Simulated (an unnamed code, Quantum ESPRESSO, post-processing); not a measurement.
# 1T-HfS2, layer by layer, part 8 of 8

Aim: screening, gap and ionisation potential of 1T-HfS2 against the number of layers.

Quantum ESPRESSO 7.5; plane-wave DFT, vdW-DF-cx, GBRV ultrasoft pseudopotentials made under PBE; geometry by the unnamed code with PAW datasets.

So far. Step 14 (Band structure, 2 layers: no field): Along this path the valence top lies at Γ and the conduction bottom at M. Step 20 (Potential by pp.x, 3 layers): The slope in the vacuum is 0.100 eV/Å for an applied 0.10 V/Å, as it should be.

### Step 21. Band structure, 3 layers: no field

n3.f0.bands.in reads:

```
&control
  prefix = 'n3.f0.bands'
  outdir = './out'
  pseudo_dir = './pseudo'
  calculation = 'bands'
  tefield = .true.
  dipfield = .true.
/
&system
  ibrav = 0
  nat = 9
  ntyp = 2
  ecutwfc = 40
  ecutrho = 200
  input_dft = 'vdw-df-cx'
  occupations = 'smearing'
  smearing = 'fd'
  degauss = 0.004
  edir = 3
  emaxpos = 0.97
  eopreg = 0.04
  eamp = 0.0
  nbnd = 40
/
&electrons
  conv_thr = 1e-07
  mixing_beta = 0.4
  electron_maxstep = 120
  mixing_mode = 'local-TF'
/
ATOMIC_SPECIES
  S   32.0600  s_pbe_v1.4.uspp.F.UPF
  Hf  178.4900  hf_pbe_v1.uspp.F.UPF
CELL_PARAMETERS angstrom
  3.60969529050319 0.00000000000000 -0.00000000000000
  -1.80484764525159 3.12608782149681 0.00000000000000
  -0.00000000000000 0.00000000000000 33.23647757220000
ATOMIC_POSITIONS crystal
  S   0.666666666667 0.333333333333 0.282136749949
  Hf  -0.000000000000 -0.000000000000 0.326033546624
  S   0.333333333333 0.666666666667 0.369828261032
  S   0.666666666667 0.333333333333 0.456211435598
  Hf  -0.000000000000 -0.000000000000 0.499990814515
  S   0.333333333333 0.666666666667 0.543770198310
  S   0.666666666667 0.333333333333 0.630181042884
  Hf  0.000000000000 0.000000000000 0.673975607563
  S   0.333333333333 0.666666666667 0.717872343525
K_POINTS crystal_b
4
  0.0000000000 0.0000000000 0.0000000000 12
  0.5000000000 0.0000000000 0.0000000000 12
  0.3333333333 0.3333333333 0.0000000000 12
  0.0000000000 0.0000000000 0.0000000000 1
```

Launch:

```console
> cp -r out/n3.f0.save out/n3.f0.bands.save
> cp out/n3.f0.xml out/n3.f0.bands.xml
> OMP_NUM_THREADS=1 mpirun -n 4 pw.x -nk 4 -in n3.f0.bands.in > n3.f0.bands.out
```

The log of the run:

```text
[banner, memory and clock lines left out]
Program PWSCF v.7.5 starts

          URL

     Presently no symmetry can be used with electric field

     IMPORTANT: XC functional enforced from input :
     Exchange-correlation= VDW-DF-CX
                           (   1   4  27   0   1   0   0)
     Any further DFT definition will be discarded
     Please, verify this is what you really want

     Atomic positions and unit cell read from directory:
     ./out/n3.f0.bands.save/

     G-vector sticks info

     bravais-lattice index     =            0
     lattice parameter (alat)  =       6.8213  a.u.
     unit-cell volume          =    2530.9485 (a.u.)^3
     number of atoms/cell      =            9
     number of atomic types    =            2
     number of electrons       =        72.00
     number of Kohn-Sham states=           40
     kinetic-energy cutoff     =      40.0000  Ry
     charge density cutoff     =     200.0000  Ry
     Exchange-correlation= VDW-DF-CX
                           (   1   4  27   0   1   0   0)

     celldm(1)=   6.821335  celldm(2)=   0.000000  celldm(3)=   0.000000
     celldm(4)=   0.000000  celldm(5)=   0.000000  celldm(6)=   0.000000

     crystal axes: (cart. coord. in units of alat)
               a(1) = (   1.000000   0.000000  -0.000000 )
               a(2) = (  -0.500000   0.866025   0.000000 )
               a(3) = (  -0.000000   0.000000   9.207558 )

     reciprocal axes: (cart. coord. in units 2 pi/alat)
               b(1) = (  1.000000  0.577350  0.000000 )
               b(2) = ( -0.000000  1.154701 -0.000000 )
               b(3) = (  0.000000  0.000000  0.108606 )

     PseudoPot. # 1 for S  read from file:
     ./pseudo/s_pbe_v1.4.uspp.F.UPF
     Pseudo is Ultrasoft + core correction, Zval =  6.0
     Generated by new atomic code, or converted to UPF format
     Using radial grid of  907 points,  6 beta functions with:
                l(1) =   0
                l(2) =   0
                l(3) =   1
                l(4) =   1
                l(5) =   2
                l(6) =   2
     Q(r) pseudized with  8 coefficients,  rinner =    1.300   1.300   1.300
                                                       1.300   1.300

     PseudoPot. # 2 for Hf read from file:
     ./pseudo/hf_pbe_v1.uspp.F.UPF
     Pseudo is Ultrasoft + core correction, Zval = 12.0
     Generated by new atomic code, or converted to UPF format
     Using radial grid of  921 points,  8 beta functions with:
                l(1) =   0
                l(2) =   0
                l(3) =   0
                l(4) =   1
                l(5) =   1
                l(6) =   2
                l(7) =   2
                l(8) =   3
     Q(r) pseudized with  6 coefficients,  rinner =    1.200   1.200   1.200
                                                       1.200   1.200   1.200
                                                       1.200

     atomic species   valence    mass     pseudopotential
     S                 6.00    32.06000     S ( 1.00)
     Hf               12.00   178.49000     Hf( 1.00)

     No symmetry found

   Cartesian axes

     site n.     atom                  positions (alat units)
         1        S      tau(   1) = (   0.5000000   0.2886751   2.5977904  )
         2        Hf     tau(   2) = (   0.0000000   0.0000000   3.0019727  )
         3        S      tau(   3) = (  -0.0000000   0.5773503   3.4052150  )
         4        S      tau(   4) = (   0.5000000   0.2886751   4.2005931  )
         5        Hf     tau(   5) = (   0.0000000   0.0000000   4.6036943  )
         6        S      tau(   6) = (  -0.0000000   0.5773503   5.0067955  )
         7        S      tau(   7) = (   0.5000000   0.2886751   5.8024283  )
         8        Hf     tau(   8) = (   0.0000000   0.0000000   6.2056693  )
         9        S      tau(   9) = (  -0.0000000   0.5773503   6.6098510  )

     number of k points=    37  Fermi-Dirac smearing, width (Ry)=  0.0040
                       cart. coord. in units 2pi/alat
        k(    1) = (   0.0000000   0.0000000   0.0000000), wk =   0.0540541
        k(    2) = (   0.0416667   0.0240563   0.0000000), wk =   0.0540541
        k(    3) = (   0.0833333   0.0481125   0.0000000), wk =   0.0540541
        k(    4) = (   0.1250000   0.0721688   0.0000000), wk =   0.0540541
        k(    5) = (   0.1666667   0.0962250   0.0000000), wk =   0.0540541
        k(    6) = (   0.2083333   0.1202813   0.0000000), wk =   0.0540541
        k(    7) = (   0.2500000   0.1443376   0.0000000), wk =   0.0540541
        k(    8) = (   0.2916667   0.1683938   0.0000000), wk =   0.0540541
        k(    9) = (   0.3333333   0.1924501   0.0000000), wk =   0.0540541
        k(   10) = (   0.3750000   0.2165064   0.0000000), wk =   0.0540541
        k(   11) = (   0.4166667   0.2405626   0.0000000), wk =   0.0540541
        k(   12) = (   0.4583333   0.2646189   0.0000000), wk =   0.0540541
        k(   13) = (   0.5000000   0.2886751   0.0000000), wk =   0.0540541
        k(   14) = (   0.4861111   0.3127314   0.0000000), wk =   0.0540541
        k(   15) = (   0.4722222   0.3367877   0.0000000), wk =   0.0540541
        k(   16) = (   0.4583333   0.3608439   0.0000000), wk =   0.0540541
        k(   17) = (   0.4444444   0.3849002   0.0000000), wk =   0.0540541
        k(   18) = (   0.4305556   0.4089564   0.0000000), wk =   0.0540541
        k(   19) = (   0.4166667   0.4330127   0.0000000), wk =   0.0540541
        k(   20) = (   0.4027778   0.4570690   0.0000000), wk =   0.0540541
        k(   21) = (   0.3888889   0.4811252   0.0000000), wk =   0.0540541
        k(   22) = (   0.3750000   0.5051815   0.0000000), wk =   0.0540541
        k(   23) = (   0.3611111   0.5292377   0.0000000), wk =   0.0540541
        k(   24) = (   0.3472222   0.5532940   0.0000000), wk =   0.0540541
        k(   25) = (   0.3333333   0.5773503   0.0000000), wk =   0.0540541
        k(   26) = (   0.3055556   0.5292377   0.0000000), wk =   0.0540541
        k(   27) = (   0.2777778   0.4811252   0.0000000), wk =   0.0540541
        k(   28) = (   0.2500000   0.4330127   0.0000000), wk =   0.0540541
        k(   29) = (   0.2222222   0.3849002   0.0000000), wk =   0.0540541
        k(   30) = (   0.1944444   0.3367877   0.0000000), wk =   0.0540541
        k(   31) = (   0.1666667   0.2886751   0.0000000), wk =   0.0540541
        k(   32) = (   0.1388889   0.2405626   0.0000000), wk =   0.0540541
        k(   33) = (   0.1111111   0.1924501   0.0000000), wk =   0.0540541
        k(   34) = (   0.0833333   0.1443376   0.0000000), wk =   0.0540541
        k(   35) = (   0.0555556   0.0962250   0.0000000), wk =   0.0540541
[...]
-1.8732  -1.8371  -1.7934  -1.5180  -1.4023  -1.3730  -1.3340  -1.1683
    -1.0294  -0.7341  -0.6161  -0.4687   2.9211   3.0342   3.1276   4.5843

          k = 0.3889 0.4811 0.0000 ( 10825 PWs)   bands (ev):

   -61.1323 -61.1323 -61.1311 -29.9452 -29.9437 -29.9437 -29.8716 -29.8704
   -29.8704 -29.8368 -29.8362 -29.8360 -10.7940 -10.7497 -10.7290 -10.5692
   -10.5206 -10.5119  -3.5124  -3.4546  -3.4516  -2.7614  -2.6272  -2.5526
    -2.0871  -2.0364  -1.9996  -1.4717  -1.3526  -1.3388  -1.3047  -1.1682
    -1.0432  -0.7335  -0.6828  -0.5801   3.1140   3.2104   3.2809   4.4636

          k = 0.3750 0.5052 0.0000 ( 10829 PWs)   bands (ev):

   -61.1322 -61.1322 -61.1310 -29.9378 -29.9363 -29.9363 -29.8825 -29.8812
   -29.8812 -29.8363 -29.8356 -29.8355 -10.7499 -10.7111 -10.6938 -10.5835
   -10.5384 -10.5341  -3.3871  -3.3188  -3.3170  -2.7836  -2.6605  -2.5987
    -2.3000  -2.2454  -2.2128  -1.4151  -1.3052  -1.2982  -1.2640  -1.1466
    -1.0313  -0.7623  -0.7463  -0.6960   3.3040   3.3707   3.3997   4.3395

          k = 0.3611 0.5292 0.0000 ( 10857 PWs)   bands (ev):

   -61.1321 -61.1321 -61.1310 -29.9299 -29.9285 -29.9285 -29.8933 -29.8920
   -29.8920 -29.8360 -29.8352 -29.8352 -10.7082 -10.6769 -10.6636 -10.5997
   -10.5555 -10.5544  -3.2673  -3.1803  -3.1649  -2.8023  -2.6893  -2.6376
    -2.4944  -2.4381  -2.4125  -1.3546  -1.2738  -1.2578  -1.2066  -1.1194
    -1.0087  -0.8505  -0.8095  -0.7669   3.4662   3.4927   3.5023   4.2331

          k = 0.3472 0.5533 0.0000 ( 10867 PWs)   bands (ev):

   -61.1321 -61.1321 -61.1309 -29.9216 -29.9202 -29.9201 -29.9035 -29.9022
   -29.9021 -29.8357 -29.8350 -29.8350 -10.6715 -10.6513 -10.6432 -10.6192
   -10.5688 -10.5688  -3.1684  -3.0466  -3.0028  -2.8189  -2.7213  -2.6895
    -2.6667  -2.5743  -2.5616  -1.2999  -1.2479  -1.2366  -1.1365  -1.0966
    -0.9858  -0.9392  -0.9054  -0.7883   3.5108   3.5858   3.6237   4.1768

          k = 0.3333 0.5774 0.0000 ( 10863 PWs)   bands (ev):

   -61.1321 -61.1321 -61.1309 -29.9129 -29.9129 -29.9116 -29.9116 -29.9114
   -29.9114 -29.8356 -29.8350 -29.8349 -10.6424 -10.6423 -10.6391 -10.6390
   -10.5735 -10.5735  -3.1269  -2.9704  -2.8372  -2.8372  -2.8355  -2.7393
    -2.7393  -2.6098  -2.6098  -1.2741  -1.2333  -1.2333  -1.0854  -1.0853
    -1.0099  -0.9566  -0.9566  -0.7979   3.5205   3.6112   3.6733   4.2208

          k = 0.3056 0.5292 0.0000 ( 10827 PWs)   bands (ev):

   -61.1321 -61.1321 -61.1310 -29.9278 -29.9264 -29.9263 -29.8948 -29.8935
   -29.8934 -29.8360 -29.8353 -29.8352 -10.6946 -10.6700 -10.6455 -10.6158
   -10.5732 -10.5726  -3.2205  -3.1285  -3.1031  -2.8443  -2.7184  -2.6446
    -2.5224  -2.4677  -2.4409  -1.3569  -1.3012  -1.2556  -1.2065  -1.0976
    -0.9404  -0.8698  -0.8581  -0.7494   3.5004   3.5595   3.5839   4.0245

          k = 0.2778 0.4811 0.0000 ( 10815 PWs)   bands (ev):

   -61.1324 -61.1324 -61.1313 -29.9361 -29.9346 -29.9346 -29.8764 -29.8752
   -29.8752 -29.8375 -29.8367 -29.8367 -10.7502 -10.7262 -10.6581 -10.6347
   -10.6058 -10.6017  -3.2985  -3.2414  -3.2413  -2.8675  -2.7056  -2.5895
    -2.2558  -2.1770  -2.1204  -1.4460  -1.4448  -1.3188  -1.3023  -1.1565
    -0.9696  -0.6748  -0.6573  -0.6171   3.4424   3.4778   3.4825   3.8431

          k = 0.2500 0.4330 0.0000 ( 10805 PWs)   bands (ev):

   -61.1329 -61.1329 -61.1318 -29.9364 -29.9350 -29.9349 -29.8587 -29.8575
   -29.8575 -29.8399 -29.8392 -29.8392 -10.8249 -10.8147 -10.6818 -10.6793
   -10.6694 -10.6642  -3.2912  -3.2240  -3.2078  -2.9090  -2.7149  -2.5377
    -2.0406  -1.9137  -1.8288  -1.6014  -1.4586  -1.3519  -1.3324  -1.2326
    -1.0472  -0.4567  -0.4384  -0.4274   3.3426   3.3858   3.4088   3.6831

          k = 0.2222 0.3849 0.0000 ( 10841 PWs)   bands (ev):

   -61.1336 -61.1336 -61.1325 -29.9285 -29.9271 -29.9270 -29.8471 -29.8462
   -29.8461 -29.8386 -29.8376 -29.8376 -10.9801 -10.9199 -10.8149 -10.7571
   -10.6936 -10.6618  -3.1767  -3.0809  -3.0283  -2.9583  -2.7514  -2.5030
    -2.0296  -1.7618  -1.6513  -1.6105  -1.4737  -1.2749  -1.2689  -1.2023
    -1.1214  -0.2370  -0.2110  -0.2047   3.2169   3.2826   3.3452   3.5419

          k = 0.1944 0.3368 0.0000 ( 10815 PWs)   bands (ev):

   -61.1345 -61.1345 -61.1334 -29.9127 -29.9113 -29.9112 -29.8504 -29.8496
   -29.8495 -29.8246 -29.8236 -29.8235 -11.1767 -11.0876 -10.9905 -10.8046
   -10.7056 -10.6509  -2.9950  -2.9764  -2.8496  -2.8130  -2.7466  -2.4758
    -2.1812  -1.8246  -1.6012  -1.5299  -1.4081  -1.2116  -1.0827  -1.0330
    -1.0157  -0.0392   0.0108   0.0338   3.1110   3.1940   3.2804   3.4211

          k = 0.1667 0.2887 0.0000 ( 10803 PWs)   bands (ev):

   -61.1356 -61.1356 -61.1344 -29.8905 -29.8892 -29.8891 -29.8560 -29.8552
   -29.8551 -29.8109 -29.8099 -29.8099 -11.3937 -11.2892 -11.1911 -10.8328
   -10.7091 -10.6332  -3.0089  -2.9664  -2.7113  -2.6581  -2.5238  -2.3849
    -2.1309  -1.9071  -1.6853  -1.4532  -1.3201  -1.1506  -0.8209  -0.7705
    -0.7635   0.0944   0.2035   0.2793   3.0554   3.1422   3.2255   3.3289

          k = 0.1389 0.2406 0.0000 ( 10777 PWs)   bands (ev):

   -61.1366 -61.1366 -61.1355 -29.8643 -29.8631 -29.8631 -29.8620 -29.8611
   -29.8611 -29.7990 -29.7981 -29.7980 -11.6114 -11.4978 -11.3975 -10.8514
   -10.7069 -10.6112  -3.1515  -3.0224  -2.6522  -2.6042  -2.3550  -2.2653
    -1.8233  -1.8063  -1.7275  -1.3389  -1.2072  -1.0555  -0.5115  -0.4520
    -0.4494   0.1343   0.3352   0.5027   3.0487   3.1254   3.1891   3.2584

          k = 0.1111 0.1925 0.0000 ( 10777 PWs)   bands (ev):

   -61.1377 -61.1377 -61.1365 -29.8680 -29.8670 -29.8669 -29.8369 -29.8358
   -29.8358 -29.7894 -29.7884 -29.7884 -11.8128 -11.6936 -11.5919 -10.8641
   -10.7017 -10.5882  -3.3670  -3.0871  -2.6730  -2.5284  -2.2458  -2.1893
    -1.7153  -1.6892  -1.6782  -0.9644  -0.9061  -0.8178  -0.1815  -0.1124
    -0.0992   0.0690   0.3782   0.6697   3.0667   3.1229   3.1591   3.1779

          k = 0.0833 0.1443 0.0000 ( 10741 PWs)   bands (ev):

   -61.1386 -61.1386 -61.1374 -29.8732 -29.8723 -29.8721 -29.8113 -29.8103
   -29.8102 -29.7818 -29.7809 -29.7809 -11.9839 -11.8613 -11.7590 -10.8729
   -10.6957 -10.5669  -3.5626  -3.1983  -2.7413  -2.3633  -2.1370  -2.0865
    -1.7309  -1.6956  -1.6926  -0.4494  -0.4289  -0.3679  -0.1087   0.1664
     0.2202   0.2497   0.3343   0.7550   3.0647   3.0754   3.0957   3.1049

          k = 0.0556 0.0962 0.0000 ( 10745 PWs)   bands (ev):

   -61.1393 -61.1393 -61.1382 -29.8774 -29.8765 -29.8762 -29.7905 -29.7895
   -29.7895 -29.7765 -29.7756 -29.7756 -12.1139 -11.9895 -11.8869 -10.8788
   -10.6904 -10.5500  -3.7142  -3.3066  -2.8256  -2.1359  -1.9905  -1.9675
    -1.7794  -1.7404  -1.7339  -0.3894  -0.0049   0.1440   0.1775   0.2696
     0.4524   0.5279   0.5571   0.7621   2.9399   2.9683   2.9883   3.0262

          k = 0.0278 0.0481 0.0000 ( 10711 PWs)   bands (ev):

   -61.1398 -61.1398 -61.1386 -29.8800 -29.8791 -29.8788 -29.7769 -29.7759
   -29.7759 -29.7733 -29.7724 -29.7724 -12.1950 -12.0697 -11.9671 -10.8822
   -10.6869 -10.5391  -3.8094  -3.3807  -2.8885  -1.9066  -1.8658  -1.8538
    -1.8180  -1.7787  -1.7701  -0.6335   0.0082   0.5459   0.5786   0.6537
     0.6556   0.7356   0.7375   0.7778   2.8449   2.8717   2.8890   2.8959

          k = 0.0000 0.0000 0.0000 ( 10735 PWs)   bands (ev):

   -61.1399 -61.1399 -61.1388 -29.8810 -29.8801 -29.8797 -29.7722 -29.7722
   -29.7714 -29.7714 -29.7713 -29.7713 -12.2226 -12.0970 -11.9944 -10.8834
   -10.6857 -10.5353  -3.8418  -3.4068  -2.9113  -1.8341  -1.8341  -1.7935
    -1.7935  -1.7841  -1.7841  -0.7555  -0.0416   0.6859   0.7253   0.7253
     0.8071   0.8071   0.8543   0.8543   2.8105   2.8105   2.8401   2.8402

     XML data file, pseudopotentials, collected wavefunctions

Note: The following floating-point exceptions are signalling: IEEE_UNDERFLOW_FLAG IEEE_DENORMAL
Note: The following floating-point exceptions are signalling: IEEE_UNDERFLOW_FLAG IEEE_DENORMAL
Note: The following floating-point exceptions are signalling: IEEE_UNDERFLOW_FLAG IEEE_DENORMAL
Note: The following floating-point exceptions are signalling: IEEE_UNDERFLOW_FLAG IEEE_DENORMAL
[key lines of the parts left out:]
Dipole field          0.0000 Ry au,
```

Hardware: 4 MPI ranks of Intel Xeon at 2.70GHz, shared host.

Numbers from this step:

| Quantity | Value |
| --- | --- |
| dipole along the normal | 2.08e-5 e·Å |
| valence top, on the run's zero | 0.8543 eV |
| conduction bottom, on the run's zero | 1.918 eV |
| gap by band count | 1.064 eV |

Band numbers count within the set of bands kept for display. The electronic bands at the labelled points (eV, zero at the highest filled level of the SCF mesh; v1 is the highest filled band, c1 the lowest empty one):

```csv
point,v4,v3,v2,v1,c1,c2,c3,c4
Γ,-0.05,-0.05,0.00,0.00,1.96,1.96,1.99,1.99
halfway,-0.87,-0.86,-0.62,-0.35,1.53,1.56,1.59,3.23
M,-1.23,-1.09,-0.99,-0.94,1.06,1.14,1.17,4.08
halfway,-1.82,-1.60,-1.42,-1.22,1.88,1.99,2.09,3.83
K,-1.86,-1.81,-1.81,-1.65,2.67,2.76,2.82,3.37
halfway,-1.62,-0.76,-0.65,-0.57,2.20,2.29,2.37,2.47
Γ,-0.05,-0.05,0.00,0.00,1.96,1.96,1.99,1.99
```

Along this path the valence top lies at Γ and the conduction bottom at M.

### Step 22. Polarisability from the dipole between 0 and 0.1 V/A, 3 layers

Read from the output:

```
polarisability a cell      : 12.90 Å³
sheet polarisability 4πα/A : 14.37 Å
```

Change of the potential energy, second field less first against z:

```csv
z (Å),"change of the potential energy, second field less first (eV)"
0,-0.471
1,-0.843
2,-0.743
3,-0.643
4,-0.543
5,-0.443
6,-0.343
7,-0.245
8,-0.158
9,-0.113
10,-0.105
11,-0.0983
12,-0.0931
13,-0.0804
14,-0.0364
15,-0.00954
16,-0.00433
17,0.00301
18,0.00759
19,0.0265
20,0.0726
21,0.0920
22,0.0971
23,0.105
24,0.111
25,0.143
26,0.224
27,0.321
28,0.421
29,0.521
30,0.621
31,0.721
32,0.821
33,-0.159
```

### Step 23. The series side by side

All levels:

```csv
level,sheet polarisability (Å),gap without a field (eV),vacuum over the valence top of the mesh (eV)
1 layer,4.754,1.286,6.525
2 layers,9.58,1.101,6.442
3 layers,14.37,1.064,6.439
```

### Step 24. Worked from the printed numbers

From 2 to 3 layers, over the growth of the distance between the outermost mean planes: (14.367 − 9.580) Å / 5.783 Å = 0.828 = 1 − 1/ε, so ε = 5.8.

### Step 25. What came out

```yaml
4pi_alpha_a_of_1_layer: 4.75 Å
gap_along_the_path_1_layer: 1.29 eV
kohn_sham_ionisation_potential_1_layer: 6.52 eV
4pi_alpha_a_of_2_layers: 9.58 Å
gap_along_the_path_2_layers: 1.10 eV
kohn_sham_ionisation_potential_2_layers: 6.44 eV
4pi_alpha_a_of_3_layers: 14.37 Å
gap_along_the_path_3_layers: 1.06 eV
kohn_sham_ionisation_potential_3_layers: 6.44 eV
```

**Reading.** The sheet polarisability 4πα/A grows as 4.75, 9.58 and 14.37 Å for 1, 2 and 3 layers (vdW-DF-cx, GBRV ultrasoft (made under PBE)). The last layer adds 5.78 Å between the outermost mean planes and 4.79 Å of 4πα/A; 1 − 1/ε = 0.828 gives ε = 5.8 along the normal for the stacked crystal at this spacing. The gap runs 1.29, 1.10 and 1.06 eV. The single layer was relaxed under plain PBE (a = 3.652 Å), the stacks with a dispersion correction (a = 3.611 Å for two layers), so the first step mixes stacking with a strain of -1.1 %. The nearest atoms of neighbouring layers lie 3.55 Å apart. With 1 − 1/ε so near one, ε is touchy: 0.1 Å more spacing would give ε = 5.4. One stacking was chosen. The ions are clamped in the field. Semilocal gaps are too small and shrink less with thickness than quasiparticle gaps, which also feel the screening by neighbours. Spin-orbit coupling is left out; depending on the atoms that carry the levels of interest, it can split and shift them by tenths of an eV to an eV or more.

[Logs are printed without paths, hosts, clocks, repeated set-up lines and the standing remarks that a program may print on its own settings, such as how far it seeks lower states.]

[Hosts, paths, dates, database ids (printed as entryN), source tags and the programs' standing remarks are cut or masked in the printed files.]

[Maps of the electrostatic potential energy from the unnamed code leave out the sawtooth potential of an applied field or a dipole correction, so their vacuum need not be flat; planar profiles and work functions include it.]
